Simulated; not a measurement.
# TiSe2 monolayer (1T) under biaxial strain in the plane of the sheet

Wanted: the shifts of the zone-centre modes of TiSe2 monolayer (1T) with strain.

Program: an electronic-structure code. Level of theory: DFT PBEsol, scalar-relativistic, plane waves, PAW; PAW set soft_1. Results are calculated unless marked as measured.

Report form: the programs' logs are mostly left out.

### Step 1. Starting point

The cell holds 3 atoms: 1 Ti and 2 Se. Its edges and angles: a = 3.500 Å, b = 3.500 Å, c = 29.927 Å, α = 90.0°, β = 90.0°, γ = 120.0°. Vacuum lies along c. The height across the vacuum is the one that the program set for its solve, not the one typed.

### Step 2. Relaxation

The cell and atoms are relaxed, since residual forces and stress would shift the frequencies. The program lengthens the typed cell of 20.0 Å along the normal to 29.9 Å, as its cut-off of the electrostatics needs, and moves no atom.

File input.yaml:

```yaml
crystal:
  lattice:
    - [3.5, 0.0, 0.0]
    - [-1.75, 3.03109, 0.0]
    - [0.0, 0.0, 20.0]
  atoms:
    - { symbol: Ti, position: [0.0, 0.0, 0.5] }
    - { symbol: Se, position: [0.333333, 0.666667, 0.57659] }
    - { symbol: Se, position: [0.666667, 0.333333, 0.42341] }
  periodic: [true, true, false]
kpoints:
  mp_grid: { grid: [15, 15, 1] }
hamiltonian:
  xc: pbesol
  pseudopotentials: { kind: paw, paw: { folder: soft_1 }, xc_functional: pbe }
scf:
  occupations: { method: gaussian, width: 0.1 }
output:
  forces: true
  stress: true
  eigenvalues: true
relax:
  adjacent_minimum: "off"
  f_tol: 0.005
  max_steps: 80
  cell: { stress_2d_tol: 0.02 }
```

Command:

```bash
$ dft run input.yaml --threads 4 --pin off --max-ram 16384MiB --backend cpu --events-out ev --progress --plain --runs-dir out
```

It took 36 s on 4 threads of Arm Neoverse N1, shared host; peak memory 0.75 GiB.

Step by step:

```csv
step,energy less that of the first step (eV),largest force component (eV/Å),volume (Å³)
1,0.0000,0.0521,317.49
2,-0.0047,0.0823,311.99
3,-0.0054,0.0115,311.47
4,-0.0054,0.0001,311.27
5*,-0.0053,0.0002,311.27
```

Relaxation steps marked * repeat the geometry before them on a plane-wave basis chosen anew for their cell, so energy and pressure can jump there.

The run keeps the 12 symmetry operations that it works with, so distortions that break them were not tested.

```csv
cell as run,before,after,change
a (Å),3.500,3.466,-1.0 %
b (Å),3.500,3.466,-1.0 %
```

The atoms that moved most (Å, along periodic axes as changes of fractional coordinates times the final cell, across vacuum about the mean position):

```csv
atom,dx,dy,dz,length
Se3,0.000,0.000,-0.020,0.020
Se2,0.000,0.000,0.020,0.020
```

The relaxed structure:

```cif
data_structure
_symmetry_space_group_name_H-M 'P 1'
_symmetry_Int_Tables_number 1
_cell_length_a 3.4656
_cell_length_b 3.4656
_cell_length_c 29.9272
_cell_angle_alpha 90.000
_cell_angle_beta 90.000
_cell_angle_gamma 120.000
_cell_volume 311.27
loop_
_atom_site_label
_atom_site_type_symbol
_atom_site_fract_x
_atom_site_fract_y
_atom_site_fract_z
_atom_site_occupancy
Ti1 Ti 0.00000 0.00000 0.33414 1
Se2 Se 0.33333 0.66667 0.38599 1
Se3 Se 0.66667 0.33333 0.28230 1
```

This step gave:

- gap on the k-mesh: 0 eV
- area per atom: 3.467 Å²

The relaxation ends with a largest force component of 2.0e-4 eV/Å.

### Step 3. Tight relaxation

Phonons need small forces and stress, so the relaxation is finished with tight tolerances on 15×15×1 k points.

File input.yaml:

```yaml
crystal:
  lattice:
    - [3.4655536245, 0.0, 0.0]
    - [-1.7327768122, 3.001257477, 0.0]
    - [0.0, 0.0, 29.9272]
  atoms:
    - { symbol: Ti, position: [0.0, 0.0, 0.3341441899] }
    - { symbol: Se, position: [0.3333333333, 0.6666666667, 0.3859930893] }
    - { symbol: Se, position: [0.6666666667, 0.3333333333, 0.2822952905] }
  periodic: [true, true, false]
kpoints:
  mp_grid: { grid: [15, 15, 1] }
hamiltonian:
  xc: pbesol
  pseudopotentials: { kind: paw, paw: { folder: soft_1 }, xc_functional: pbe }
scf:
  occupations: { method: methfessel_paxton, width: 0.2 }
output:
  forces: true
  stress: true
  eigenvalues: true
  write_density: true
  write_potential: true
  elf: true
  volumetric_format: npy
relax:
  adjacent_minimum: "off"
  f_tol: 0.001
  max_steps: 60
  cell: { stress_2d_tol: 0.002 }
```

Wall time 37 s (4 threads); peak memory 0.75 GiB; 2.4 min of CPU time.

Little changed from the start: no atom moved by 0.005 Å and no cell edge by 0.1 %.

Numbers from this step:

```
area per atom : 3.468 Å²
```

Valence density in the ac plane at fractional y = 0.333, with atoms of Se within 0.2 Å of it. It is the smooth field of the valence electrons, not physical close to the nuclei.

Ten steps, logarithmic in the rise over the least value, from '_' (0 e/Å³) to '@' (20 e/Å³), each cell a mean:
```
____________________________
____________________________
____________________________
____________________________
____________________________
____________________________
____________________________
____________________________
____________________________
____________________________
____________________________
____________________________
____________________________
____________________________
::::::::::....__________....
..::::::........________....
..........::::--++##**==--::
....____..::--++%%@@@@**--::
____________________________
____________________________
____________________________
____________________________
____________________________
____________________________
```
Columns run along a (3.5 Å), rows up along c (29.9 Å). Atoms in or near the plane, at fractional coordinates: Se at (0.67, 0.28).

Electrostatic potential energy in the ac plane at fractional y = 0.333, with atoms of Se within 0.2 Å of it. With pseudopotentials it is smooth inside the atoms' cores, unlike the true potential.

Values in eV, 24 rows by 14 columns, each cell a mean:
```
  0   0   0   0   0   0   0   0   0   0   0   0   0   0
  0   0   0   0   0   0   0   0   0   0   0   0   0   0
  0   0   0   0   0   0   0   0   0   0   0   0   0   0
  0   0   0   0   0   0   0   0   0   0   0   0   0   0
  0   0   0   0   0   0   0   0   0   0   0   0   0   0
  0   0   0   0   0   0   0   0   0   0   0   0   0   0
  0   0   0   0   0   0   0   0   0   0   0   0   0   0
  0   0   0   0   0   0   0   0   0   0   0   0   0   0
  0   0   0   0   0   0   0   0   0   0   0   0   0   0
  0   0   0   0   0   0   0   0   0   0   0   0   0   0
  0   0   0   0   0   0   0   0   0   0   0   0   0   0
  0   0   0   0   0   0   0   0   0   0   0   0   0   0
  0   0   0   0   0   0   0   0   0   0   0   0   0   0
 -1  -1  -1  -1  -1  -1  -1   0   0   0   0   0   0  -1
 -6  -9 -10  -9  -7  -5  -3  -2  -1  -1  -1  -1  -2  -4
 -8 -10 -11 -11  -9  -7  -5  -3  -2  -2  -2  -3  -4  -6
 -7  -7  -8  -8  -7  -8  -9 -10  -9  -8  -8 -10 -10  -9
 -4  -2  -2  -2  -3  -7 -10 -11  -8  -6  -7 -10 -11  -9
  0   0   0   0   0  -1  -1  -1  -2  -2  -2  -1  -1  -1
  0   0   0   0   0   0   0   0   0   0   0   0   0   0
  0   0   0   0   0   0   0   0   0   0   0   0   0   0
  0   0   0   0   0   0   0   0   0   0   0   0   0   0
  0   0   0   0   0   0   0   0   0   0   0   0   0   0
  0   0   0   0   0   0   0   0   0   0   0   0   0   0
```
Columns run along a (3.5 Å; values clipped at the 3rd and 97th percentile), rows up along c (29.9 Å). Atoms in or near the plane, at fractional coordinates: Se at (0.67, 0.28).

ELF in the ac plane at fractional y = 0.333, with atoms of Se within 0.2 Å of it. It is the smooth field of the valence electrons, not physical close to the nuclei.

Ten even steps from '0' (0.00) to '9' (0.79), each cell a mean:
```
00000000000000
00000000000000
00000000000000
00000000000000
00000000000000
00000000000000
00000000000000
00000000000000
00000000000000
00000000000000
00000000000000
00000000000000
00000000000000
35554210000002
89999752000136
34443332222223
42114678767887
73126999766899
20001357888764
00000000000000
00000000000000
00000000000000
00000000000000
00000000000000
```
Columns run along a (3.5 Å), rows up along c (29.9 Å). Atoms in or near the plane, at fractional coordinates: Se at (0.67, 0.28).

The largest force component left is 0.0094 meV/Å, within the tolerances set.

### Step 4. Modes at rest

Phonons follow from the second derivative of the energy, found here by linear response.

The modes at rest are the reference of the series.

input.yaml, the sections that differ from step 3:

```yaml
crystal:
  lattice:
    - [3.466020114, 0.0, 0.0]
    - [-1.733010057, 3.0016614687, 0.0]
    - [0.0, 0.0, 29.9272]
  atoms:
    - { symbol: Ti, position: [0.0, 0.0, 0.3341441899] }
    - { symbol: Se, position: [0.3333333333, 0.6666666667, 0.3859768077] }
    - { symbol: Se, position: [0.6666666667, 0.3333333333, 0.2823115721] }
  periodic: [true, true, false]
output:
  eigenvalues: true
phonons:
  method: dfpt
# kpoints, hamiltonian, scf: as in step 3
# relax: removed
```

It took 3.6 min on 4 threads; peak memory 2 GiB; 14 min of CPU time.

This step gave:

- sum-rule residual before enforcement: 1.83e-5 eV/Å²
- point group: -3m
- highest optical mode at the zone centre (no LO-TO term): 308.4 cm⁻¹
- lowest optical zone-centre mode: 136.9 cm⁻¹

Patterns of degenerate modes are one choice out of their space. The modes at Γ (shares of kinetic energy by element, %):

```csv
mode,frequency (cm⁻¹),symmetry,Ti %,Se %
1,0.0,acoustic,23,77
2,0.0,acoustic,23,77
3,0.0,acoustic,23,77
4,136.9,Eg,0,100
5,136.9,Eg,0,100
6,141.6,Eu,77,23
7,141.6,Eu,77,23
8,194.6,A1g,0,100
9,308.4,A2u,77,23
```

Displacements in mode 5 (136.9 cm⁻¹), the largest set to 1:
```
Ti1  0.00  0.00  0.00
Se2 -1.00  0.88  0.00
Se3  1.00 -0.88  0.00
```

Displacements in mode 7 (141.6 cm⁻¹), the largest set to 1:
```
Ti1 -0.11  1.00  0.00
Se2  0.03 -0.30  0.00
Se3  0.03 -0.30  0.00
```

Before it was imposed, the acoustic sum rule was missed by 1.8e-5 eV/Å². Small misses are needed for a sound result but don't prove that mesh and cutoff are converged. The lowest optical mode is real, 137 cm⁻¹.

### Step 5. Relaxation of a member: biaxial strain of +5 % in the plane of the sheet

The cell takes a biaxial strain of +5 % in the plane of the sheet. The cell is held, and the atoms relax in it.

input.yaml, the sections that differ from step 4:

```yaml
crystal:
  lattice:
    - [3.6393211197, 0.0, 0.0]
    - [-1.8196605599, 3.1517445421, 0.0]
    - [0.0, 0.0, 29.9272]
  atoms:
    - { symbol: Ti, position: [0.0, 0.0, 0.3341441899] }
    - { symbol: Se, position: [0.3333333333, 0.6666666667, 0.383906371] }
    - { symbol: Se, position: [0.6666666667, 0.3333333333, 0.2843820088] }
  periodic: [true, true, false]
output:
  forces: true
  stress: true
  eigenvalues: true
relax:
  adjacent_minimum: "off"
  f_tol: 0.001
  max_steps: 60
# kpoints, hamiltonian, scf: as in step 4
# phonons: removed
```

It took 46 s on 4 threads; peak memory 0.76 GiB; 2.9 min of CPU time.

Relaxation path:

```csv
step,energy less that of the first step (eV),largest force component (eV/Å)
1,0.0000,0.1473
2,-0.0003,0.1388
3,-0.0022,0.0022
4,-0.0022,0.0023
5,-0.0022,0.0020
6,-0.0022,0.0000
7,-0.0022,0.0000
```

Forces are held to the 12 operations that the run works with; a distortion that breaks them can't arise in this run.

The atoms that moved most (Å):

```csv
atom,dx,dy,dz,length
Se2,0.000,0.000,-0.015,0.015
Se3,0.000,0.000,0.015,0.015
```

Final coordinates:

```
Ti Se
1.0
     3.63932    0.00000    0.00000
    -1.81966    3.15174    0.00000
     0.00000    0.00000   29.92720
Ti Se
1 2
Cartesian
  0.0000 0.0000 10.0000
  0.0000 2.1012 11.4740
  1.8197 1.0506 8.5260
```

This step gave:

| Item | Value |
| --- | --- |
| area per atom | 3.823 Å² |

The largest force component left is 0.0041 meV/Å.

### Step 6. Zone-centre modes of the member: biaxial strain of +5 % in the plane of the sheet

The zone-centre modes follow for biaxial strain of +5 % in the plane of the sheet.

input.yaml, the sections that differ from step 5:

```yaml
crystal:
  lattice:
    - [3.6393211196, 0.0, 0.0]
    - [-1.8196605598, 3.1517445421, 0.0]
    - [0.0, 0.0, 29.9272]
  atoms:
    - { symbol: Ti, position: [0.0, 0.0, 0.3341441899] }
    - { symbol: Se, position: [0.3333333333, 0.6666666667, 0.3833986854] }
    - { symbol: Se, position: [0.6666666667, 0.3333333333, 0.2848896944] }
  periodic: [true, true, false]
output:
  eigenvalues: true
phonons:
  method: dfpt
# kpoints, hamiltonian, scf: as in step 5
# relax: removed
```

It took 4.5 min on 4 threads; peak memory 2.2 GiB.

This step gave:

- sum-rule residual before enforcement: 3.25e-5 eV/Å²
- highest optical mode at the zone centre (no LO-TO term): 269.9 cm⁻¹
- lowest optical zone-centre mode: 125.1 cm⁻¹

Patterns of degenerate modes are one choice out of their space. Modes at Γ, with each element's share of the kinetic energy:

```csv
mode,frequency (cm⁻¹),symmetry,Ti %,Se %
1,0.0,acoustic,23,77
2,0.0,acoustic,23,77
3,0.0,acoustic,23,77
4,125.1,Eu,77,23
5,125.1,Eu,77,23
6,136.6,Eg,0,100
7,136.6,Eg,0,100
8,183.7,A1g,0,100
9,269.9,A2u,77,23
```

Displacements in mode 5 (125.1 cm⁻¹), the largest set to 1:
```
Ti1 -0.02  1.00  0.00
Se2  0.01 -0.30  0.00
Se3  0.01 -0.30  0.00
```

Displacements in mode 7 (136.6 cm⁻¹), the largest set to 1:
```
Ti1  0.00  0.00  0.00
Se2  0.16  1.00  0.00
Se3 -0.16 -1.00  0.00
```

The lowest optical mode is real, 125 cm⁻¹, and the highest lies at 269.9 cm⁻¹.

Between step 4 and this run (strain 5 %) the value for the highest optical mode at the zone centre (no LO-TO term) moves from 308 cm⁻¹ to 270 cm⁻¹ (-12 %).

### Step 7. Relaxation of a member: biaxial strain of -3 % in the plane of the sheet

The cell takes a biaxial strain of -3 % in the plane of the sheet. The cell is held, and the atoms relax in it.

input.yaml, the sections that differ from step 6:

```yaml
crystal:
  lattice:
    - [3.3620395105, 0.0, 0.0]
    - [-1.6810197552, 2.9116116247, 0.0]
    - [0.0, 0.0, 29.9272]
  atoms:
    - { symbol: Ti, position: [0.0, 0.0, 0.3341441899] }
    - { symbol: Se, position: [0.3333333333, 0.6666666667, 0.3869999332] }
    - { symbol: Se, position: [0.6666666667, 0.3333333333, 0.2812884466] }
  periodic: [true, true, false]
output:
  forces: true
  stress: true
  eigenvalues: true
relax:
  adjacent_minimum: "off"
  f_tol: 0.001
  max_steps: 60
# kpoints, hamiltonian, scf: as in step 6
# phonons: removed
```

It took 23 s on 4 threads; peak memory 0.7 GiB.

The steps of the relaxation:

```csv
step,energy less that of the first step (eV),largest force component (eV/Å)
1,0.0000,0.1839
2,-0.0023,0.0820
3,-0.0029,0.0008
4,-0.0029,0.0009
```

The run keeps the 12 symmetry operations that it works with, so distortions that break them were not tested.

The atoms that moved most (Å):

```csv
atom,dx,dy,dz,length
Se2,0.000,0.000,0.016,0.016
Se3,0.000,0.000,-0.016,0.016
```

Final coordinates:

```
Ti Se
1.0
     3.36204    0.00000    0.00000
    -1.68102    2.91161    0.00000
     0.00000    0.00000   29.92720
Ti Se
1 2
Direct
  0.00000 0.00000 0.33414
  0.33333 0.66667 0.38752
  0.66667 0.33333 0.28077
```

Numbers from this step:

| Quantity | Value |
| --- | --- |
| area per atom | 3.263 Å² |

The largest force component left is 0.85 meV/Å.

### Step 8. Zone-centre modes of the member: biaxial strain of -3 % in the plane of the sheet

The zone-centre modes follow for biaxial strain of -3 % in the plane of the sheet.

input.yaml, the sections that differ from step 7:

```yaml
crystal:
  lattice:
    - [3.3620395105, 0.0, 0.0]
    - [-1.6810197552, 2.9116116247, 0.0]
    - [0.0, 0.0, 29.9272]
  atoms:
    - { symbol: Ti, position: [0.0, 0.0, 0.3341441899] }
    - { symbol: Se, position: [0.3333333333, 0.6666666667, 0.3875221244] }
    - { symbol: Se, position: [0.6666666667, 0.3333333333, 0.2807662554] }
  periodic: [true, true, false]
output:
  eigenvalues: true
phonons:
  method: dfpt
# kpoints, hamiltonian, scf: as in step 7
# relax: removed
```

The job ended after 3.2 min (4 threads; peak memory 1.9 GiB; 12 min of CPU time).

This step gave:

```yaml
sum_rule_residual_before_enforcement: 3.67e-5 eV/Å²
highest_optical_mode_at_the_zone_centre_no_lo_to_term: 326.6 cm⁻¹
lowest_optical_zone_centre_mode: 136.1 cm⁻¹
```

Patterns of degenerate modes are one choice out of their space. The modes at Γ (shares of kinetic energy by element, %):

```csv
mode,frequency (cm⁻¹),symmetry,Ti %,Se %
1,0.0,acoustic,23,77
2,0.0,acoustic,23,77
3,0.0,acoustic,23,77
4,136.1,Eg,0,100
5,136.1,Eg,0,100
6,184.0,Eu,77,23
7,184.0,Eu,77,23
8,199.4,A1g,0,100
9,326.6,A2u,77,23
```

The lowest optical mode is real, 136 cm⁻¹, and the highest lies at 326.6 cm⁻¹.

For the highest optical mode at the zone centre (no LO-TO term), step 4 gave 308 cm⁻¹; this run, with strain -3 %, gives 327 cm⁻¹ (+6 %).

### Step 9. The series together

The members are set side by side, also those not shown above.

Energies are extrapolated to zero smearing, and E0 is that at rest; the cell is clamped and the atoms are relaxed; all runs use 15×15×1 k points and Methfessel-Paxton smearing of 0.2 eV. State of the crystal along the series:

```csv
strain (%),E - E0 (meV/atom)
-3,16.12
-2,7.042
-1,1.715
0,0
1,1.705
2,6.557
3,14.34
4,24.95
5,38.39
```

Optical modes are counted from below at rest and tracked from member to member by their patterns, and modes that stay within 0.3 cm⁻¹ of each other stand once; labels, where given, are those at rest; the cell is clamped and the atoms are relaxed; all runs use 15×15×1 k points and Methfessel-Paxton smearing of 0.2 eV. Optical modes along the series:

```csv
strain (%),optical mode 1 Eg (cm⁻¹),optical mode 2 Eu (cm⁻¹),optical mode 3 A1g (cm⁻¹),optical mode 4 A2u (cm⁻¹)
-3,136.1,184,199.4,326.6
-2,136.4,172.6,198,321.1
-1,136.7,157.2,196.6,315
0,136.9,141.6,194.6,308.4
1,137.1,131.8,191.9,301.2
2,137.2,129.2,189.2,293.8
3,137.2,130.6,187.1,286.1
4,137,131.4,185.4,278.1
5,136.6,125.1,183.7,269.9
```

Value and slope at zero strain of a cubic (a lower polynomial where under five rows exist) through the rows within 2 % of rest. Slopes at rest:

```csv
mode,frequency (cm⁻¹),shift per percent of strain (cm⁻¹)
optical mode 1 Eg,136.9,0.2
optical mode 2 Eu,142,-13.31
optical mode 3 A1g,194.5,-2.41
optical mode 4 A2u,308.4,-6.9
```

### Step 10. What came out

```json
{
 "members": "9",
 "highest optical mode at the zone centre (no LO-TO term), at rest": "308.4 cm⁻¹",
 "optical mode 1 Eg, shift per percent": "0.20 cm⁻¹",
 "optical mode 2 Eu, shift per percent": "-13.31 cm⁻¹",
 "optical mode 3 A1g, shift per percent": "-2.41 cm⁻¹",
 "optical mode 4 A2u, shift per percent": "-6.90 cm⁻¹"
}
```

Within 2 % of rest optical mode 2 Eu and optical mode 3 A1g bend away from a straight line, so a single slope holds only near rest. These are harmonic frequencies at zero temperature: anharmonic shifts, linewidths and thermal expansion are left out. With no gap, or one that is small against the smearing, the frequencies hang on the k mesh and the smearing, most of all near Kohn anomalies. A semilocal functional can close a gap that the real compound would have, so the metallic treatment may be an artefact of the level. The starting cell was built on a prototype and not taken from a measurement. The PAW files were made for PBE; the program adapts parts of them to the functional of the run, but their partial waves stay those of PBE, an approximation that was not tested in this session. Only the zone centre was solved, so an instability at another wavevector cannot show here.

[Logs are printed without paths, hosts, clocks, repeated set-up lines and the standing remarks that a program may print on its own settings, such as how far it seeks lower states.]

[Hosts, paths, dates, database ids (printed as entryN), source tags and the programs' standing remarks are cut or masked in the printed files.]
